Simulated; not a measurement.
# Effective band structure of PbSn3F16 (Pb on 25 % of the Sn sites, one arrangement), part 4 of 4

How much of the parent's band structure survives the second element in PbSn3F16 (Pb on 25 % of the Sn sites, one arrangement)? Spin–orbit coupling is left out of the bands unless a step names it.

DFT, LDA, plane-wave PAW, default files, scalar-relativistic (the session's first sound run).

So far, gap on the k-mesh (eV): step 3 (effective bands) 2.47.

The structure was built from a prototype and need not be the compound's stable phase.

## (4) With PBEsol (continued)

Level of this step: DFT, PBEsol, plane-wave PAW, default files, scalar-relativistic.

A(k,E), total over k along the path and E. Zero: valence-band maximum.

Ten even steps from '_' (0.02 eV⁻¹) to '@' (4.43 eV⁻¹), each cell a mean:
```
______..________________________..________________________..
______________________________________________............__
____________________________________________________________
____________________________________________________________
____....__________________________..__________........______
::::________________________________..::..::....____________
____________________________________________________________
____________________________________________________________
____________________________________________________________
____________________________________________________________
..________....::..........______________..................__
**++====++****************++========++++****************++++
--==####**********++++++**%%@@@@%%##++==--------========++**
@@@@%%####**++++%%@@@@%%####********%%@@@@@@##**++++++++**##
****++##%%####**======++++**++++####****####%%%%##**######**
****%%**--==**##%%%%%%##**######%%%%%%********##%%%%%%##****
..----==##@@%%##**++****====------::--::....::--========++**
--::..::++--::----------==--------::..::------::....::----::
--------..______........::........::----==------------..____
........__________________::__________..............________
..::::______________________::..................____________
++--________________________..::::::--++++++++++++++==--::::
```
Columns: k along the path (Å⁻¹) from 0 to 4.46 (not evenly spaced); rows upwards: E (eV) from -5.39 to 5.42.

Peaks of A(k,E) at the labelled points: for each region the eleven nearest the zero at most, each over 6 % of that point's highest, and the highest may be left out; weight and spread sum the levels within three half widths or 0.3 eV, so near peaks share levels. Peaks of the spectral function, the first 40 of 47 rows:

| point | weight on | E (eV) | A (1/eV) | weight near the peak | rms spread of levels (eV) |
| --- | --- | --- | --- | --- | --- |
| Γ | total | -5.17 | 3.903 | 1.866 | 0.027 |
| Γ | total | -3.81 | 2.465 | 1.848 | 0.217 |
| Γ | total | -3.39 | 2.172 | 1.931 | 0.254 |
| Γ | total | -2.03 | 5.031 | 3.034 | 0.126 |
| Γ | total | -1.23 | 6.172 | 2.874 | 0.062 |
| Γ | total | -0.29 | 3.617 | 2.125 | 0.118 |
| Γ | total | 2.57 | 1.702 | 0.786 | 0 |
| Γ | total | 4.73 | 0.439 | 0.197 | 0 |
| X | total | -2.71 | 4.571 | 2.975 | 0.149 |
| X | total | -2.21 | 3.314 | 3.709 | 0.31 |
| X | total | -1.85 | 4.652 | 2.921 | 0.185 |
| X | total | -1.29 | 2.916 | 2.438 | 0.251 |
| X | total | -0.87 | 3.572 | 2.96 | 0.282 |
| X | total | -0.33 | 3.527 | 2.657 | 0.203 |
| X | total | -0.03 | 2.41 | 1.97 | 0.152 |
| P | total | -3.47 | 1.31 | 1.018 | 0.203 |
| P | total | -3.21 | 1.723 | 0.988 | 0.156 |
| P | total | -2.55 | 4.252 | 3.359 | 0.172 |
| P | total | -2.21 | 4.338 | 3.767 | 0.199 |
| P | total | -1.21 | 5.325 | 3.703 | 0.135 |
| P | total | -0.13 | 3.696 | 1.983 | 0.099 |
| N | total | -5.07 | 2.037 | 0.944 | 0.012 |
| N | total | -3.17 | 1.959 | 1.001 | 0.116 |
| N | total | -2.41 | 3.796 | 2.876 | 0.18 |
| N | total | -1.71 | 2.853 | 2.176 | 0.212 |
| N | total | -1.09 | 3.766 | 3.667 | 0.211 |
| N | total | -0.69 | 5.172 | 4.236 | 0.22 |
| N | total | 3.45 | 0.437 | 0.193 | 0 |
| M | total | -5.29 | 3.98 | 1.883 | 0.02 |
| M | total | -3.79 | 2.335 | 1.047 | 0.055 |
| M | total | -2.79 | 2.354 | 1.103 | 0.106 |
| M | total | -2.11 | 6.116 | 3.908 | 0.156 |
| M | total | -1.01 | 3.873 | 1.964 | 0.11 |
| M | total | -0.21 | 3.561 | 2.003 | 0.117 |
| M | total | 3.09 | 1.007 | 0.46 | 0 |
| M | total | 4.83 | 1.095 | 0.521 | 0.065 |
| S | total | -5.11 | 2.022 | 0.928 | 0 |
| S | total | -2.81 | 4.091 | 2.941 | 0.217 |
| S | total | -2.35 | 3.055 | 2.706 | 0.269 |
| S | total | -2.09 | 2.78 | 2.89 | 0.285 |

Edge weights, by row:

```csv
state (among the solved points),E (eV),k1,k2,k3,weight
valence top,0,0,0,0.5,0.737
valence top,0,0.5,0.5,0.5,0.234
valence top,0,0.25,0.75,0,0.015
valence top,0,0.75,0.25,0,0.015
conduction bottom,2.567,0,0,0,0.786
conduction bottom,2.567,0.25,0.75,0.5,0.087
conduction bottom,2.567,0.75,0.25,0.5,0.087
conduction bottom,2.567,0.5,0.5,0,0.04
```

Levels are drawn here with a half width of 0.15 eV, so heights of A(k,E) don't compare between steps with other widths.

The two runs compared:

| quantity | this run | base run | difference |
| --- | --- | --- | --- |
| gap on the k-mesh (eV) | 2.5666 | 2.4695 | 0.0971 |

The two runs differ clearly in the gap on the k-mesh: 2.57 eV against 2.47 eV.

At this level the gap is 2.57 eV on the k-mesh of the self-consistent run, which can miss the band edges. The largest force, 0.27 eV/Å, shows that the atoms would still move at this level, mesh and basis. At 3.9 GPa the cell is away from the equilibrium volume of this level: left free, it would expand.

## (5) Outcome

| Quantity | Value |
| --- | --- |
| least gap of the main run, on its meshes and path | 2.47 eV |
| valence top among the solved points | 0.00 eV, weight 0.74 at (0.00, 0.00, 0.50) of the small cell's zone |
| conduction bottom among the solved points | 2.47 eV, weight 0.79 at (0.00, 0.00, 0.00) of the small cell's zone |
| weight of the stored levels near the edges (6 eV each way at most) held by levels of under half a state | 34 %, in 28.6 levels a point |
| strongest listed peak within 13 eV of the zero, at 1486.7 eV | 1.3 eV binding, mostly F 2p |
| strongest listed peak within 13 eV of the zero, at 21.2 eV | 1.0 eV binding, mostly F 2p |

What this shows: In PbSn3F16 (Pb on 25 % of the Sn sites, one arrangement), 38 % of the unfolded weight of the stored levels near the edges (6 eV each way at most) lies in levels of weight 0.8 or more, which follow one band of the small cell, and 34 % in levels under 0.5 (counting the strongest levels, 40 or so a point); close or degenerate levels can share a band's weight without a visible splitting, and the cell has a gap of 2.47 eV. At 21.2 eV the valence spectrum has its highest listed peak within 10.8 eV at 1.0 eV (F 2p). At 1486.7 eV the valence spectrum has its highest listed peaks within 13 eV at 1.3 eV (F 2p) and 6.4 eV (mixed, Sn 5s leading), and the deeper Sn 4d line at 18.8 eV is higher still (without the spin–orbit splitting that a measurement shows). The shell named is the one with most of the intensity, cross sections included, not always the one with most states there. With PBEsol, the gap moves from 2.47 to 2.57 eV. Semilocal functionals put filled localised shells such as Pb 5d too near the top of the filled states. Spin–orbit coupling is left out, which matters for the heavy atoms here. Semilocal Kohn–Sham gaps are too small. Point labels of the unfolded spectra are those of the small cell's ideal zone; band tables of other cells use their own zones, and a strained cell shifts the points a little. One cell of 20 atoms and one direction of each star were sampled; over many such cells the split levels would merge into broadened bands.

Wall times in the study that this comes from, which may hold more runs than are used here (Sn3PbF16, 20 atoms, k-mesh 6×6×6, cutoff 420 eV), all on 8 threads of Arm Neoverse N1, shared host:

| run | level | wall time |
| --- | --- | --- |
| relaxation of atoms | LDA | 55 s |
| SCF, states at listed k-points, fields at the nuclei and DOS | LDA | 44 s |
| SCF and states at listed k-points | PBEsol | 41 s |

[Logs are printed without paths, hosts, clocks, repeated set-up lines and the standing remarks that a program may print on its own settings, such as how far it seeks lower states.]

[Hosts, paths, dates, database ids (printed as entryN), source tags and the programs' standing remarks are cut or masked in the printed files.]

[Maps of the electrostatic potential energy from the program leave out the sawtooth potential of an applied field or a dipole correction, so their vacuum need not be flat; work functions include it.]
